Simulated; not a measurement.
# Electron–phonon scattering in HfN (Fm-3m)

The plan: relax HfN (Fm-3m), check its phonons, and, if the lattice is stable, compute its Eliashberg function and ρ(T).

Program: an electronic-structure code. Level of theory: DFT PBE, scalar-relativistic, plane waves, PAW; PAW set soft_1. Results are calculated unless marked as measured.

### Step 1. Starting point

Symmetry: Fm-3m, No. 225, cubic system. The conventional cell has a = 4.512 Å, b = 4.512 Å, c = 4.512 Å, α = 90.00°, β = 90.00°, γ = 90.00°. Hf has 6 N at 2.26 Å nearest. N has 6 Hf at 2.26 Å nearest. Farther neighbours and most contacts between anions are not listed.

Coordinates:

```
Hf N
1.0
     0.00000    2.25600    2.25600
     2.25600    0.00000    2.25600
     2.25600    2.25600    0.00000
Hf N
1 1
Direct
  0.00000 0.00000 0.00000
  0.50000 0.50000 0.50000
```

### Step 2. Relaxation

Lattice constant and positions set the bands and the force constants, so the cell is relaxed first.

Contents of input.yaml:

```yaml
crystal:
  lattice:
    - [0.0, 2.256, 2.256]
    - [2.256, 0.0, 2.256]
    - [2.256, 2.256, 0.0]
  atoms:
    - { symbol: Hf, position: [0.0, 0.0, 0.0] }
    - { symbol: "N", position: [0.5, 0.5, 0.5] }
kpoints:
  mp_grid: { grid: [12, 12, 12] }
hamiltonian:
  xc: pbe
  pseudopotentials: { kind: paw, paw: { folder: soft_1 } }
scf:
  occupations: { method: gaussian, width: 0.1 }
output:
  forces: true
  stress: true
  eigenvalues: true
relax:
  adjacent_minimum: "off"
  f_tol: 0.005
  max_steps: 80
  cell: { stress_tol: 0.05 }
```

The run is started by

```
> dft run input.yaml --threads 16 --pin off --max-ram 92160MiB --backend cuda --events-out ev --progress --plain --runs-dir out --max-vram 78GiB
```

Numbers of over 12 decimals in the logs are rounded to 6 here.

What it wrote:

```text
Engine: dft, aarch64-unknown-linux-gnu
Pseudopotentials: kind: paw
Pseudopotential: Hf, paw, valence charge 26, recommended cutoff 420 eV (normal), soft_1/Hf.paw
Pseudopotential: N, paw, valence charge 5, recommended cutoff 420 eV (normal), soft_1/N.paw
Functional definition: PBE
  parameter kappa = 0.804
  parameter beta = 0.066725
  exchange = pbe_x(kappa = kappa, mu = beta*pi^2/3)
  correlation = pbe_c(beta = beta)
[...]
Crystal: 2 atoms, lattice volume = 22.964 Å³
Basis set: ecut = 420 eV, 459 PW (Γ), exchange–correlation on 48×48×48 points (8 copies of the dense FFT grid, shifted against one another)
Bands: 20, of which v1, the nominal top of the filled ones, is band 16 counted from 1 (15 counted from 0)
Symmetry: 48 space group operations
Space group: Fm-3m (ITA 225), of the structure as read, at distance tolerance 2.8e-5 Å
k-points: 72 of 1728
Non-local potential: Hf, projectors of the file, l = 0: 3, l = 1: 2, l = 2: 2, l = 3: 3
Non-local potential: N, projectors of the file, l = 0: 2, l = 1: 2, l = 2: 1
PAW form: soft (Blöchl's): semilocal exchange-correlation on the pseudo side does not see the compensation charge
PAW one-centre angular grid: Hf, 590 points (default); XC on 64 Gauss nodes
PAW one-centre angular grid: N, 110 points (default); XC on 64 Gauss nodes
Initial density: superposition of atomic densities (chi_scale 0.1, normalization cell, long waves kept (reshape's long-wave potential 0.00 eV rms))
Initial wavefunctions: pseudopotential atomic-orbital guess
[...]
Functional: x = pbe(κ = 0.804, μ = 0.219515), c = pbe(β = 0.066725)
SCF iter   1: F=—  HF=-16109.581592 eV  |F-HF|=—  |Δ(HF+E_count)|=         —  Δρ=5.02e-2  dr2=3.98e-1  ethr=3.10e-3  ⟨swp⟩=4.6  Hψ=6169  notcnv=0
preconditioner: auto → Kerker (q_TF=auto, 2.868 Å⁻¹)  [metal: Δε(μ)=0.050 eV  Ē_g=19.116 eV  σ=0.100 eV  W_gap=0.27  n_scr=14 (ndim 8)  ℏωp=41.7 eV  f_vac=0.000  D(μ)=0.36/eV (n_scr^D=0)]
SCF iter   2: F=—  HF=-16109.532868 eV  |F-HF|=—  |Δ(HF+E_count)|=   4.87e-2  Δρ=2.95e-2  dr2=9.20e-2  ethr=1.28e-3  ⟨swp⟩=2.0  Hψ=2697  notcnv=0
preconditioner: auto → none  [insulator: Δε(μ)=0.136 eV  Ē_g=19.108 eV  σ=0.100 eV  W_gap=0.66  n_scr=14 (ndim 8)  ℏωp=41.7 eV  f_vac=0.000  D(μ)=0.23/eV (n_scr^D=0)  ε∞_Penn≈5.8]
SCF iter   3: F=—  HF=-16109.527569 eV  |F-HF|=—  |Δ(HF+E_count)|=   5.30e-3  Δρ=5.40e-3  dr2=3.86e-3  ethr=2.97e-4  ⟨swp⟩=1.2  Hψ=1468  notcnv=0
[...]
SCF iter   7: F=-16109.527848 eV  HF=-16109.527848 eV  |F-HF|=5.10e-9  |Δ(HF+E_count)|=   8.30e-8  Δρ=1.47e-5  dr2=1.75e-8  ethr=3.23e-10  ⟨swp⟩=9.5  Hψ=11409  notcnv=0
SCF 1 converged in 7 iterations: F = -16109.527848 eV  dr2 = 1.75e-8
  greatest PAW one-centre occupation: 0.998 electrons in one spin orbital (limit 2), on the Hf atom at site 0 (counted from 0), in its partial waves of l = 0
relax step   1: F+E_penalty+E_count = -16109.52784842 eV  Δ(F+E_penalty+E_count) = +0.000e0 eV  max|allowed force component| = 4.114e-25 eV/Å  Δτ_max = 0.0000 Å  P = +6.490 GPa  Ω = 22.964 Å³  (7 SCF iters, dr2 threshold 1.00e-7 eV, accepted)
[...]
Crystal: 2 atoms, lattice volume = 23.774 Å³
[...]
iter 1 solved again at ethr=1.68e-5 eV; its pass at ethr=3.10e-3 eV (dr2=5.22e-3 eV) is discarded
[...]
SCF iter   6: F=-16109.534237 eV  HF=-16109.534237 eV  |F-HF|=1.16e-9  |Δ(HF+E_count)|=   2.03e-8  Δρ=3.49e-6  dr2=1.92e-9  ethr=3.15e-10  ⟨swp⟩=3.2  Hψ=5766  notcnv=0
SCF 2 converged in 6 iterations: F = -16109.534237 eV  dr2 = 1.92e-9
relax step   2: F+E_penalty+E_count = -16109.53423672 eV  Δ(F+E_penalty+E_count) = -6.388e-3 eV  max|allowed force component| = 6.678e-26 eV/Å  Δτ_max = 0.0000 Å  P = -2.996 GPa  Ω = 23.774 Å³  energy of the carried Pulay correction = -1.730e-3 eV  (6 SCF iters, dr2 threshold 2.00e-7 eV, accepted)
[...]
Crystal: 2 atoms, lattice volume = 23.512 Å³
[...]
iter 1 solved again at ethr=1.64e-6 eV; its pass at ethr=3.10e-3 eV (dr2=5.08e-4 eV) is discarded
[...]
SCF iter   6: F=-16109.537353 eV  HF=-16109.537353 eV  |F-HF|=1.84e-9  |Δ(HF+E_count)|=   1.31e-8  Δρ=2.64e-6  dr2=7.23e-10  ethr=4.10e-11  ⟨swp⟩=2.7  Hψ=5435  notcnv=0
SCF 3 converged in 6 iterations: F = -16109.537353 eV  dr2 = 7.23e-10
relax step   3: F+E_penalty+E_count = -16109.53735262 eV  Δ(F+E_penalty+E_count) = -3.116e-3 eV  max|allowed force component| = 1.279e-27 eV/Å  Δτ_max = 0.0000 Å  P = -0.112 GPa  Ω = 23.512 Å³  energy of the carried Pulay correction = -1.177e-3 eV  (6 SCF iters, dr2 threshold 2.00e-7 eV, accepted)
[...]
relax step   4: F+E_penalty+E_count = -16109.53737686 eV  Δ(F+E_penalty+E_count) = -2.425e-5 eV  max|allowed force component| = 7.405e-28 eV/Å  Δτ_max = 0.0000 Å  P = -0.000 GPa  Ω = 23.502 Å³  energy of the carried Pulay correction = -1.156e-3 eV  (6 SCF iters, dr2 threshold 3.11e-8 eV, accepted)
[...]
relax step   5: F+E_penalty+E_count = -16109.53864809 eV  Δ(F+E_penalty+E_count) = -1.271e-3 eV  max|allowed force component| = 1.599e-28 eV/Å  Δτ_max = 0.0000 Å  P = +0.074 GPa  Ω = 23.502 Å³  stress off target by 7.36e-2 GPa  SCF on the basis re-selected at this cell (its energy is not comparable with the rows above)  (6 SCF iters)
[...]
relax step   6: F+E_penalty+E_count = -16109.53863627 eV  Δ(F+E_penalty+E_count) = +1.182e-5 eV  max|allowed force component| = 4.376e-27 eV/Å  Δτ_max = 0.0000 Å  P = +0.000 GPa  Ω = 23.509 Å³  energy of the carried Pulay correction = -1.332e-5 eV  (6 SCF iters, dr2 threshold 1.35e-8 eV, accepted)
[...]
iter 1 solved again at ethr=2.78e-9 eV; its pass at ethr=3.10e-3 eV (dr2=8.61e-7 eV) is discarded
SCF iter   1: F=—  HF=-16109.538611 eV  |F-HF|=—  |Δ(HF+E_count)|=         —  Δρ=3.50e-7  dr2=1.83e-11  ethr=2.78e-9  ⟨swp⟩=5.1  Hψ=13231  notcnv=0
iter 2 did not close the SCF: its close was put off for the readings that it lacked (scf_convergence_deferred on its scf_iter line)
SCF iter   2: F=-16109.538636 eV  HF=-16109.538636 eV  |F-HF|=5.46e-12  |Δ(HF+E_count)|=   2.55e-5  Δρ=2.04e-7  dr2=7.65e-12  ethr=1.00e-12  ⟨swp⟩=3.8  Hψ=3838  notcnv=0
iter 3 did not close the SCF: its close was put off for the readings that it lacked (scf_convergence_deferred on its scf_iter line)
[...]
iter 5 did not close the SCF: its close was put off for the readings that it lacked (scf_convergence_deferred on its scf_iter line)
SCF iter   5: F=-16109.538636 eV  HF=-16109.538636 eV  |F-HF|=5.46e-12  |Δ(HF+E_count)|=  1.82e-12  Δρ=3.98e-8  dr2=1.96e-13  ethr=1.00e-12  ⟨swp⟩=1.2  Hψ=1465  notcnv=0
SCF iter   6: F=-16109.538636 eV  HF=-16109.538636 eV  |F-HF|=1.82e-12  |Δ(HF+E_count)|=  3.64e-12  Δρ=1.63e-8  dr2=3.50e-14  ethr=1.00e-12  ⟨swp⟩=6.0  Hψ=8405  notcnv=0
SCF 7 converged in 6 iterations: F = -16109.538636 eV  dr2 = 3.50e-14
relax step   7: F+E_penalty+E_count = -16109.53863627 eV  Δ(F+E_penalty+E_count) = +1.819e-12 eV  max|allowed force component| = 6.311e-29 eV/Å  Δτ_max = 0.0000 Å  P = +0.001 GPa  Ω = 23.509 Å³  stress off target by 1.02e-3 GPa  SCF on the basis re-selected at this cell (its energy is not comparable with the rows above)  (6 SCF iters)
basis re-selected at this cell: Δ(F+E_penalty+E_count) = +1.819e-12 eV, ΔP = +0.001 GPa vs the last step (what re-selecting the basis moved, of the pressure what is left beyond the Pulay correction that the steps carried, after the strain that the cell walked since its last selection, with what the two solves' SCF thresholds leave and, on support functions, any second-order correction that the steps lacked; it is no  [...]
SCF converged after 6 iterations
Free energy (F): -16109.538636 eV
Harris-Foulkes:  -16109.538636 eV  (|F-HF|=1.82e-12)
Internal energy: -16109.537482 eV  (E = F + TS)
E sigma→0 (E₀):  -16109.538059 eV
Entropy (-TS):   -0.001154 eV (-0.577 meV/atom)
Fermi energy:    21.777020 eV
--- Per-component energies (eV) ---
  E_band       = 115.027694
  E_kinetic    = 537.923876
  E_local      = -5999.468297  (includes V_loc(G=0)·N_el)
  E_nonlocal   = 95.786038
  E_hartree    = 2946.757407
  E_xc         = -327.021815
  E_vxc        = -331.791134  (∫ρ·V_xc dr)
  E_paw        = -7826.269264  (= ΣΔE_a)
  E_vpaw       = -80.938541  (= ΣTr[D̂ρ^β])
  E_aug_tail   = 0.000941  (compensation charges beyond the density's cutoff)
  E_ewald      = -5537.246368
  E_smearing   = -0.001154  (= −TS)
  E_closure    = -0.000000  (closes the sum)
  Σ components = -16109.538636   (vs F -16109.538636, Δ=0.00e0)
--- Forces (eV/Å), atoms counted from 1 ---
  atom   1  Hf     0.00000000    -0.00000000     0.00000000
  atom   2  N     -0.00000000    -0.00000000     0.00000000
  max |Σ_I F_I| component: 1.26e-28 eV/Å
--- Stress (GPa, compression-positive) ---
        0.001022      -0.000000      -0.000000
       -0.000000       0.001022      -0.000000
       -0.000000      -0.000000       0.001022
  P = ⅓ Tr σ = 0.0010 GPa (0.010 kbar)
--- Band table (eV; the first three rows and the last of 72) ---
  k-point 0: bands = [... 12 lower, 18.8253, 18.8253, 18.8253, 21.4024, 21.4024, 21.4024, 23.3289, 23.6652]
  k-point 1: bands = [... 12 lower, 18.1462, 18.4287, 18.4287, 21.5801, 21.6324, 21.6324, 23.8376, 24.1790]
  k-point 2: bands = [... 12 lower, 16.8116, 17.6226, 17.6226, 21.8617, 22.2141, 22.2141, 24.9840, 25.4121]
  k-point 71: bands = [... 12 lower, 15.6895, 16.2903, 16.2903, 22.8595, 22.8595, 27.0856, 27.1358, 27.7354]
--- Relaxed structure (5 steps of the walk, 5 accepted, 2 SCFs on fresh bases) ---
  F+E_penalty+E_count = -16109.53863627 eV   max|allowed force component| = 6.311e-29 eV/Å   (the final SCF, on the basis selected at the relaxed cell)
  cell:  # Å, volume = 23.5088 Å³
    - [0, 2.273700, 2.273700]
    - [2.273700, 0, 2.273700]
    - [2.273700, 2.273700, 0]
  atoms:
    - { symbol: Hf, position: [0, 0, 0] }
    - { symbol: N, position: [0.5, 0.5, 0.5] }
```

It took 4.2 s on 1 × NVIDIA GB200 with 16 threads of Arm Neoverse V2, shared host; peak memory 1 GiB; 11 s of CPU time.

This run has no spin polarisation although its electron count is odd.

Relaxation path:

| step | energy less that of the first step (eV) | largest force component (eV/Å) | pressure (GPa) | volume (Å³) |
| --- | --- | --- | --- | --- |
| 1 | 0.0000 | 0.0000 | 6.49 | 22.96 |
| 2 | -0.0064 | 0.0000 | -3.00 | 23.77 |
| 3 | -0.0095 | 0.0000 | -0.11 | 23.51 |
| 4 | -0.0095 | 0.0000 | 0.00 | 23.50 |
| 5 | -0.0108 | 0.0000 | 0.07 | 23.50 |
| 6 | -0.0108 | 0.0000 | 0.00 | 23.51 |
| 7* | -0.0108 | 0.0000 | 0.00 | 23.51 |

Relaxation steps marked * repeat the geometry before them on a plane-wave basis chosen anew for their cell, so energy and pressure can jump there. The log counts 2 steps on a newly chosen plane-wave basis, not all of them marked here; energy and pressure can jump at such steps.

The run keeps the 48 symmetry operations that it works with, so distortions that break them were not tested.

| conventional cell, symmetrised | before | after | change |
| --- | --- | --- | --- |
| a (Å) | 4.512 | 4.547 | +0.8 % |
| b (Å) | 4.512 | 4.547 | +0.8 % |
| c (Å) | 4.512 | 4.547 | +0.8 % |
| volume (Å³/atom) | 11.48 | 11.75 | +2.4 % |

Final coordinates:

```cif
data_structure
_symmetry_space_group_name_H-M 'P 1'
_symmetry_Int_Tables_number 1
_cell_length_a 3.2155
_cell_length_b 3.2155
_cell_length_c 3.2155
_cell_angle_alpha 60.000
_cell_angle_beta 60.000
_cell_angle_gamma 60.000
_cell_volume 23.51
loop_
_atom_site_label
_atom_site_type_symbol
_atom_site_fract_x
_atom_site_fract_y
_atom_site_fract_z
_atom_site_occupancy
Hf1 Hf 0.00000 0.00000 0.00000 1
N2 N 0.50000 0.50000 0.50000 1
```

Numbers from this step:

```
pressure          : 0.001022 GPa
volume per atom   : 11.75 Å³/atom
metallic on mesh  : yes
gap on the k-mesh : 0 eV
```

The largest force is now zero by symmetry and the largest stress component 0.0010 GPa, small enough for phonons.

(Part 1 of 3 ends here.)

[Logs are printed without paths, hosts, clocks, repeated set-up lines and the standing remarks that a program may print on its own settings, such as how far it seeks lower states.]

[Hosts, paths, dates, database ids (printed as entryN), source tags and the programs' standing remarks are cut or masked in the printed files.]
